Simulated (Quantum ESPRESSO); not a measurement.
Computed results, one entry a study.

```
! title: Magnetic state of two Fe on Ti sites of TiO2, 4.59 Å apart from several starts
! method: PBE; plane waves with GBRV 1.5 PBE potentials, no spin-orbit coupling (and 1 further level or step)
! program: Quantum ESPRESSO 7.5
! settings of one run: GBRV 1.5 PBE, cutoff 544.23 eV, 3×5×4 k-mesh, 130 bands, fermi-dirac occupations, smearing width 0.05 eV, collinear spin, SCF threshold 4.80e-8, mesh matched on, starting moments on Fe, summing to 7 μB
! cost: 2 runs, 24 min in all on 4 MPI ranks of Intel Xeon at 2.70GHz, shared host (the runs of this entry)
! notes: The run is spin-polarised, with a total moment of 6.09 μB a cell (absolute 6.56). The cell was built by rule and the atoms were not relaxed, which can move these energies.
! lowest state found: ferromagnetic (from ferro ++)
! largest site moment: 2.43 μB
! next state with moments: antiferromagnetic, 41.1 meV a seeded atom higher
CELL_PARAMETERS angstrom
9.18800 0.00000 0.00000
0.00000 4.59400 0.00000
0.00000 0.00000 5.91800
ATOMIC_POSITIONS crystal
Fe 0.00000 0.00000 0.00000
Ti 0.25000 0.50000 0.25000
O 0.15250 0.30500 0.00000
O 0.34750 0.69500 0.00000
O 0.40250 0.19500 0.25000
O 0.09750 0.80500 0.25000
Ti 0.00000 0.00000 0.50000
Ti 0.25000 0.50000 0.75000
O 0.15250 0.30500 0.50000
O 0.34750 0.69500 0.50000
O 0.40250 0.19500 0.75000
O 0.09750 0.80500 0.75000
Fe 0.50000 0.00000 0.00000
Ti 0.75000 0.50000 0.25000
O 0.65250 0.30500 0.00000
O 0.84750 0.69500 0.00000
O 0.90250 0.19500 0.25000
O 0.59750 0.80500 0.25000
Ti 0.50000 0.00000 0.50000
Ti 0.75000 0.50000 0.75000
O 0.65250 0.30500 0.50000
O 0.84750 0.69500 0.50000
O 0.90250 0.19500 0.75000
O 0.59750 0.80500 0.75000
```

[Logs and program files are shortened in this print: banners, set-up blocks, solver, clock and traceback lines can be left out without a mark of their own.]

[Logs are printed without paths, hosts, clocks, repeated set-up lines and the standing remarks that a program may print on its own settings, such as how far it seeks lower states.]

[Hosts, paths, dates, database ids (printed as entryN), source tags and the programs' standing remarks are cut or masked in the printed files.]

[Where a cell is said to come from a database of computed structures, the database is the Materials Project.]
